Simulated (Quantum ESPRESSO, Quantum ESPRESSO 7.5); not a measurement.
# 1T-HfS2, 2 layers, AA stacking against a metal electrode: a series in the charge of the slab

Aim: how the results for 1T-HfS2, 2 layers, AA stacking against a metal electrode change with the charge of the slab.

Main program and level: Quantum ESPRESSO 7.5; plane-wave DFT, PBE, GBRV ultrasoft pseudopotentials (geometry by pw.x at PBE-D3(BJ), GBRV ultrasoft).

### 1. Set-up

The cell holds 6 atoms: 4 S and 2 Hf. Cell: a = 3.640 Å, b = 3.640 Å, c = 25.624 Å, α = 90.0°, β = 90.0°, γ = 120.0°. It derives from HfS2. Vacuum lies along c.

Set-up: The slab is relaxed neutral under PBE-D3(BJ), then held. ESM with bc3: vacuum below and a metal electrode about 6 Å above the top atoms. Fermi-Dirac smearing of 0.004 Ry and a dense mesh. Charges are set per cell from the starting area.

Members 2, 3, 4.5, 6, 7 and 8 took the same steps and show in the table alone.

### 2. Relaxing cell and ions of the reference

What the set-up leaves free in this member is relaxed.

File ref.relax.in:

```
&control
  prefix = 'ref.relax'
  outdir = './out'
  pseudo_dir = './pseudo'
  nstep = 80
  forc_conv_thr = 0.0004
  calculation = 'vc-relax'
  etot_conv_thr = 1e-06
/
&system
  ibrav = 0
  nat = 6
  ntyp = 2
  ecutwfc = 50
  ecutrho = 250
  vdw_corr = 'grimme-d3'
  dftd3_version = 4
  occupations = 'smearing'
  smearing = 'fd'
  degauss = 0.004
/
&electrons
  conv_thr = 1e-09
  mixing_beta = 0.4
  electron_maxstep = 120
  mixing_mode = 'plain'
/
&ions
/
&cell
  cell_dofree = '2Dxy'
  press_conv_thr = 0.3
/
ATOMIC_SPECIES
  S   32.0600  s_pbe_v1.4.uspp.F.UPF
  Hf  178.4900  hf_pbe_v1.uspp.F.UPF
CELL_PARAMETERS angstrom
  3.64000000000000 0.00000000000000 0.00000000000000
  -1.82000000000000 3.15233246977536 0.00000000000000
  0.00000000000000 0.00000000000000 25.62431838148349
ATOMIC_POSITIONS crystal
  S   0.666666666700 0.333333333300 0.312203426483
  Hf  0.000000000000 0.000000000000 0.374881370593
  S   0.333333333300 0.666666666700 0.437559314703
  S   0.666666666700 0.333333333300 0.562440685297
  Hf  0.000000000000 0.000000000000 0.625118629407
  S   0.333333333300 0.666666666700 0.687796573517
K_POINTS automatic
  12 12 1 0 0 0
```

Launch:

```console
$ OMP_NUM_THREADS=1 mpirun -n 4 pw.x -nk 4 -in ref.relax.in > ref.relax.out
```

The log of the run:

```text
Program PWSCF v.7.5 starts
[citation notice left out]

     Parallel version (MPI & OpenMP), running on       4 processor cores
     Number of MPI processes:                 4
     Threads/MPI process:                     1

     MPI processes distributed on     1 nodes
[...]
Current dimensions of program PWSCF are:
     Max number of different atomic species (ntypx) = 10
     Max number of k-points (npk) =  40000
     Max angular momentum in pseudopotentials (lmaxx) =  4
     Message from routine setup:
     using ibrav=0 with symmetry is DISCOURAGED, use correct ibrav instead

     K-points division:     npool     =       4
     Subspace diagonalization in iterative solution of the eigenvalue problem:
     a serial algorithm will be used

     G-vector sticks info
     --------------------
     sticks:   dense  smooth     PW     G-vecs:    dense   smooth      PW
     Sum         817     649    199               132495    94789   15317

     Using Slab Decomposition

     bravais-lattice index     =            0
     lattice parameter (alat)  =       6.8786  a.u.
     unit-cell volume          =    1984.1857 (a.u.)^3
     number of atoms/cell      =            6
     number of atomic types    =            2
     number of electrons       =        48.00
     number of Kohn-Sham states=           29
     kinetic-energy cutoff     =      50.0000  Ry
     charge density cutoff     =     250.0000  Ry
     scf convergence threshold =      1.0E-09
     mixing beta               =       0.4000
     number of iterations used =            8  plain     mixing
     energy convergence thresh.=      1.0E-06
     force convergence thresh. =      4.0E-04
     press convergence thresh. =      3.0E-01
     Exchange-correlation= SLA  PW   PBE  PBE
                           (   1   4   3   4   0   0   0)
     nstep                     =           80

     celldm(1)=   6.878603  celldm(2)=   0.000000  celldm(3)=   0.000000
     celldm(4)=   0.000000  celldm(5)=   0.000000  celldm(6)=   0.000000

     crystal axes: (cart. coord. in units of alat)
               a(1) = (   1.000000   0.000000   0.000000 )
               a(2) = (  -0.500000   0.866025   0.000000 )
               a(3) = (   0.000000   0.000000   7.039648 )

     reciprocal axes: (cart. coord. in units 2 pi/alat)
               b(1) = (  1.000000  0.577350 -0.000000 )
               b(2) = (  0.000000  1.154701  0.000000 )
               b(3) = (  0.000000 -0.000000  0.142053 )

     PseudoPot. # 1 for S  read from file:
     ./pseudo/s_pbe_v1.4.uspp.F.UPF
     Pseudo is Ultrasoft + core correction, Zval =  6.0
     Generated by new atomic code, or converted to UPF format
     Using radial grid of  907 points,  6 beta functions with:
                l(1) =   0
                l(2) =   0
                l(3) =   1
                l(4) =   1
                l(5) =   2
                l(6) =   2
     Q(r) pseudized with  8 coefficients,  rinner =    1.300   1.300   1.300
                                                       1.300   1.300

     PseudoPot. # 2 for Hf read from file:
     ./pseudo/hf_pbe_v1.uspp.F.UPF
     Pseudo is Ultrasoft + core correction, Zval = 12.0
     Generated by new atomic code, or converted to UPF format
     Using radial grid of  921 points,  8 beta functions with:
                l(1) =   0
                l(2) =   0
                l(3) =   0
                l(4) =   1
                l(5) =   1
                l(6) =   2
                l(7) =   2
                l(8) =   3
     Q(r) pseudized with  6 coefficients,  rinner =    1.200   1.200   1.200
                                                       1.200   1.200   1.200
                                                       1.200

     atomic species   valence    mass     pseudopotential
     S                 6.00    32.06000     S ( 1.00)
     Hf               12.00   178.49000     Hf( 1.00)

     12 Sym. Ops., with inversion, found

   Cartesian axes

     site n.     atom                  positions (alat units)
         1        S      tau(   1) = (   0.5000000   0.2886751   2.1978022  )
         2        Hf     tau(   2) = (   0.0000000   0.0000000   2.6390329  )
         3        S      tau(   3) = (  -0.0000000   0.5773503   3.0802635  )
         4        S      tau(   4) = (   0.5000000   0.2886751   3.9593844  )
         5        Hf     tau(   5) = (   0.0000000   0.0000000   4.4006151  )
         6        S      tau(   6) = (  -0.0000000   0.5773503   4.8418457  )

     --------------------------------------------
     DFT-D3 Dispersion Correction (3-body terms):
     --------------------------------------------
       Reference C6 values for interpolation:

         atom   Coordination number   C6
         S          0.000           268.01
         S          0.995           261.99
         S          1.990           251.62
         Hf         0.000          2882.48
         Hf         1.925          1560.77
         Hf         3.884           841.95

       Values used:

         atom   Coordination number  R0_AB[au]  C6      C8
         S          3.061            3.128    251.62  12327.26
         Hf         8.960            4.011    841.95 170130.07
         S          3.099            3.128    251.62  12327.26
         S          3.099            3.128    251.62  12327.26
         Hf         8.960            4.011    841.95 170130.07
         S          3.061            3.128    251.62  12327.26

         Molecular C6 ( Ry / a.u.^6 ) =     14721.22

     number of k points=    19  Fermi-Dirac smearing, width (Ry)=  0.0040
                       cart. coord. in units 2pi/alat
        k(    1) = (   0.0000000   0.0000000   0.0000000), wk =   0.0138889
        k(    2) = (   0.0000000   0.0962250   0.0000000), wk =   0.0833333
        k(    3) = (   0.0000000   0.1924501   0.0000000), wk =   0.0833333
        k(    4) = (   0.0000000   0.2886751   0.0000000), wk =   0.0833333
        k(    5) = (   0.0000000   0.3849002   0.0000000), wk =   0.0833333
        k(    6) = (   0.0000000   0.4811252   0.0000000), wk =   0.0833333
        k(    7) = (   0.0000000  -0.5773503   0.0000000), wk =   0.0416667
        k(    8) = (   0.0833333   0.1443376   0.0000000), wk =   0.0833333
        k(    9) = (   0.0833333   0.2405626   0.0000000), wk =   0.1666667
        k(   10) = (   0.0833333   0.3367877   0.0000000), wk =   0.1666667
[...]
k(   19) = (   0.3333333   0.5773503   0.0000000), wk =   0.0277778

     Dense  grid:   132495 G-vectors     FFT dimensions: (  36,  36, 243)

[...]
total cpu time spent up to now is      136.1 secs

     per-process dynamical memory:   177.7 Mb

     Self-consistent Calculation

     iteration #  1     ecut=    50.00 Ry     beta= 0.40
     Davidson diagonalization with overlap
     ethr =  1.00E-06,  avg # of iterations =  9.2

     negative rho (up, down):  2.329E-01 0.000E+00

     total cpu time spent up to now is      144.9 secs

     total energy              =    -415.12556113 Ry
     estimated scf accuracy    <       0.00409689 Ry

[...]
iteration # 12     ecut=    50.00 Ry     beta= 0.40
[...]
negative rho (up, down):  2.329E-01 0.000E+00

[...]
End of self-consistent calculation

[...]
the Fermi energy is     0.5167 ev

!    total energy              =    -415.12706811 Ry
     estimated scf accuracy    <          4.0E-11 Ry
     smearing contrib. (-TS)   =      -0.00000102 Ry
     internal energy E=F+TS    =    -415.12706709 Ry

     The total energy is F=E-TS. E is the sum of the following terms:
     one-electron contribution =   -1799.59335055 Ry
     hartree contribution      =     902.70936760 Ry
     xc contribution           =    -185.16463489 Ry
     ewald contribution        =     667.03461296 Ry
     DFT-D3 Dispersion         =      -0.11306220 Ry

     convergence has been achieved in  12 iterations

     negative rho (up, down):  2.329E-01 0.000E+00

     Forces acting on atoms (cartesian axes, Ry/au):

     atom    1 type  1   force =    -0.00000000   -0.00000000    0.03245984
     atom    2 type  2   force =     0.00000000    0.00000000    0.00145349
     atom    3 type  1   force =     0.00000000    0.00000000   -0.02965700
     atom    4 type  1   force =     0.00000000    0.00000000    0.02965700
     atom    5 type  2   force =     0.00000000    0.00000000   -0.00145349
     atom    6 type  1   force =    -0.00000000   -0.00000000   -0.03245984

     Total force =     0.062214     Total SCF correction =     0.000011

     Computing stress (Cartesian axis) and pressure

     negative rho (up, down):  2.329E-01 0.000E+00
          total   stress  (Ry/bohr**3)                   (kbar)     P=      -16.97
  -0.00007045  -0.00000000   0.00000000          -10.36       -0.00        0.00
  -0.00000000  -0.00007045   0.00000000           -0.00      -10.36        0.00
  -0.00000000  -0.00000000  -0.00020529           -0.00       -0.00      -30.20

     Energy error            =      1.5E-02 Ry
     Gradient error          =      3.2E-02 Ry/Bohr
     Cell gradient error     =      1.0E+01 kbar

     number of scf cycles    =   3
     number of bfgs steps    =   2

     enthalpy           old  =    -415.1123800833 Ry
     enthalpy           new  =    -415.1270681075 Ry

     CASE: enthalpy          _new < enthalpy          _old

     new trust radius        =       0.1121573107 bohr
     new conv_thr            =       0.0000000008 Ry

     new unit-cell volume =   1915.25325 a.u.^3 (   283.81125 Ang^3 )
     density =      2.83895 g/cm^3

CELL_PARAMETERS (angstrom)
   3.576212579  -0.000000000   0.000000000
  -1.788106290   3.097090943   0.000000000
   0.000000000   0.000000000  25.624318381

ATOMIC_POSITIONS (crystal)
S                0.6666666667        0.3333333333        0.3175205422
Hf               0.0000000000        0.0000000000        0.3750515402
S                0.3333333333        0.6666666667        0.4325235730
S                0.6666666667        0.3333333333        0.5674764270
Hf              -0.0000000000       -0.0000000000        0.6249484598
S                0.3333333333        0.6666666667        0.6824794578

[...]
NEW-OLD atomic charge density approx. for the potential
     New effective cutoffs (rho, wfc):  258.70   51.79

     Check: negative core charge=   -0.000004

     negative rho (up, down):  2.334E-01 0.000E+00

     total cpu time spent up to now is      194.8 secs

     per-process dynamical memory:   177.7 Mb

[...]
!    total energy              =    -415.13406545 Ry
[...]
Total force =     0.003717     Total SCF correction =     0.000029
[...]
number of bfgs steps    =   3
[...]
new trust radius        =       0.0150622389 bohr
[...]
!    total energy              =    -415.13437131 Ry
[...]
Total force =     0.006267     Total SCF correction =     0.000010
[...]
number of bfgs steps    =   4
[...]
new trust radius        =       0.0283085741 bohr
[...]
!    total energy              =    -415.13479459 Ry
[...]
Total force =     0.009355     Total SCF correction =     0.000012
[...]
number of bfgs steps    =   5
[...]
new trust radius        =       0.0311394315 bohr
[...]
!    total energy              =    -415.13784128 Ry
[...]
Total force =     0.005005     Total SCF correction =     0.000013
[...]
number of bfgs steps    =  29
[...]
new trust radius        =       0.0475483102 bohr
[...]
Self-consistent Calculation

     iteration #  1     ecut=    50.00 Ry     beta= 0.40
     Davidson diagonalization with overlap
     ethr =  1.00E-06,  avg # of iterations =  8.8

     negative rho (up, down):  2.353E-01 0.000E+00

     total cpu time spent up to now is     1862.3 secs

     total energy              =    -415.12335968 Ry
     estimated scf accuracy    <       0.02989988 Ry

[...]
iteration # 14     ecut=    50.00 Ry     beta= 0.40
[...]
negative rho (up, down):  2.354E-01 0.000E+00

[...]
End of self-consistent calculation

          k = 0.0000 0.0000 0.0000 ( 11887 PWs)   bands (ev):

   -61.8944 -61.8944 -30.5675 -30.5674 -30.4533 -30.4533 -30.4533 -30.4533
   -13.0174 -12.8720 -11.6552 -11.4354  -4.5414  -3.9201  -2.6032  -2.6032
    -2.5789  -2.5789  -1.4109  -0.4448  -0.0523  -0.0523   0.0245   0.0245
     2.0765   2.0765   2.1007   2.1007   2.6842

          k =-0.0000 0.0974 0.0000 ( 11895 PWs)   bands (ev):

   -61.8939 -61.8939 -30.5647 -30.5645 -30.4679 -30.4679 -30.4566 -30.4566
   -12.9345 -12.7895 -11.6537 -11.4432  -4.4473  -3.8424  -2.8389  -2.7373
    -2.5648  -2.5350  -1.1515  -0.6061  -0.4965  -0.3137  -0.2610  -0.1709
     2.0900   2.1173   2.3309   2.3556   2.8254

          k =-0.0000 0.1948 0.0000 ( 11863 PWs)   bands (ev):

   -61.8925 -61.8925 -30.5569 -30.5568 -30.5075 -30.5075 -30.4655 -30.4655
   -12.7012 -12.5580 -11.6482 -11.4639  -4.1931  -3.6544  -3.2274  -2.9805
    -2.4734  -2.4293  -1.6112  -1.5212  -0.7835  -0.6510  -0.5470  -0.2681
     1.9122   1.9261   2.8630   2.8725   3.1738

          k =-0.0000 0.2923 0.0000 ( 11825 PWs)   bands (ev):

   -61.8907 -61.8907 -30.5619 -30.5618 -30.5454 -30.5453 -30.4776 -30.4776
   -12.3668 -12.2302 -11.6308 -11.4844  -3.9594  -3.5487  -3.4660  -3.1290
    -2.5812  -2.3972  -2.3335  -2.3038  -0.9647  -0.8510  -0.7916  -0.4433
     1.6006   1.6445   3.3670   3.4055   3.5508

          k =-0.0000 0.3897 0.0000 ( 11854 PWs)   bands (ev):

   -61.8888 -61.8888 -30.6142 -30.6142 -30.5352 -30.5351 -30.4897 -30.4897
   -12.0370 -11.9196 -11.5658 -11.4589  -4.2080  -4.0053  -3.5258  -3.1663
    -2.8198  -2.4012  -2.3193  -2.3140  -1.1980  -1.1088  -0.9836  -0.7600
     1.3299   1.4087   3.7868   3.8360   3.9268

          k =-0.0000 0.4871 0.0000 ( 11850 PWs)   bands (ev):

   -61.8874 -61.8874 -30.6525 -30.6524 -30.5273 -30.5273 -30.4986 -30.4986
   -11.8647 -11.7864 -11.4036 -11.3256  -4.6939  -4.5903  -3.4432  -3.0778
    -2.5032  -2.4568  -2.3647  -2.2554  -1.5708  -1.1311  -1.0302  -0.9927
     1.1756   1.2614   4.1177   4.1448   4.2554

[...]
the Fermi energ
[key lines of the parts left out:]
total energy              =    -415.13813736 Ry
the Fermi energy is     0.5691 ev
convergence has been achieved in  13 iterations
```

The job ended after 37 min (4 MPI ranks of Arm Neoverse V1, shared host; peak memory 1.5 GiB; 2.5 h of CPU time).

Step by step (22 of 36):

```tsv
step	energy less that of the first step (eV)	largest force (eV/Å)	volume (Å³)
1	0.0000	1.7791	294.03
3	-0.4756	0.8346	287.66
4	-0.5708	0.0511	283.81
6	-0.5808	0.1479	286.63
8	-0.5887	0.0701	290.41
9	-0.5892	0.0395	290.57
11	-0.5901	0.0855	290.43
13	-0.5925	0.1274	290.24
14	-0.5947	0.1494	290.11
16	-0.6036	0.1912	289.68
18	-0.6076	0.0908	290.27
19	-0.6084	0.0367	290.53
21	-0.6089	0.0534	290.42
23	-0.6101	0.0686	290.06
24	-0.6112	0.0777	289.72
26	-0.6143	0.0962	288.48
28	-0.6175	0.0958	286.71
29	-0.6194	0.0867	286.15
31	-0.6262	0.0343	286.83
33	-0.6310	0.0215	290.03
34	-0.6311	0.0065	290.24
36	-0.6324	0.0010	290.23
```

```tsv
cell as run	before	after	change
a (Å)	3.640	3.616	-0.6 %
b (Å)	3.640	3.616	-0.6 %
```

The atoms that moved most (Å, along periodic axes as changes of fractional coordinates times the final cell, across vacuum about the mean position):

```tsv
atom	dx	dy	dz	length
S6	0.000	0.000	-0.447	0.447
S1	0.000	0.000	0.447	0.447
Hf5	0.000	0.000	-0.295	0.295
Hf2	0.000	0.000	0.295	0.295
S3	0.000	0.000	0.140	0.140
S4	0.000	0.000	-0.140	0.140
```

The relaxed structure:

```xyz
6
Lattice="3.6164 0.0000 0.0000 -1.8082 3.1319 0.0000 0.0000 0.0000 25.6243" Properties=species:S:1:pos:R:3
S     1.8082    1.0440    8.4466
Hf    0.0000    0.0000    9.9006
S     0.0000    2.0879   11.3520
S     1.8082    1.0440   14.2723
Hf    0.0000    0.0000   15.7237
S     0.0000    2.0879   17.1777
```

 The last row is no step: it is a fresh SCF in the final cell with a new plane-wave basis, -1 meV from the row before.

This step gave:

| Property | Result |
| --- | --- |
| free energy | -5648.2483 eV |
| Fermi energy | 0.4817 eV |

(Part 1 of 3 ends here.)

[Logs are printed without paths, hosts, clocks, repeated set-up lines and the standing remarks that a program may print on its own settings, such as how far it seeks lower states.]

[Hosts, paths, dates, database ids (printed as entryN), source tags and the programs' standing remarks are cut or masked in the printed files.]

[Maps of the electrostatic potential energy from the unnamed code leave out the sawtooth potential of an applied field or a dipole correction, so their vacuum need not be flat; planar profiles and work functions include it.]
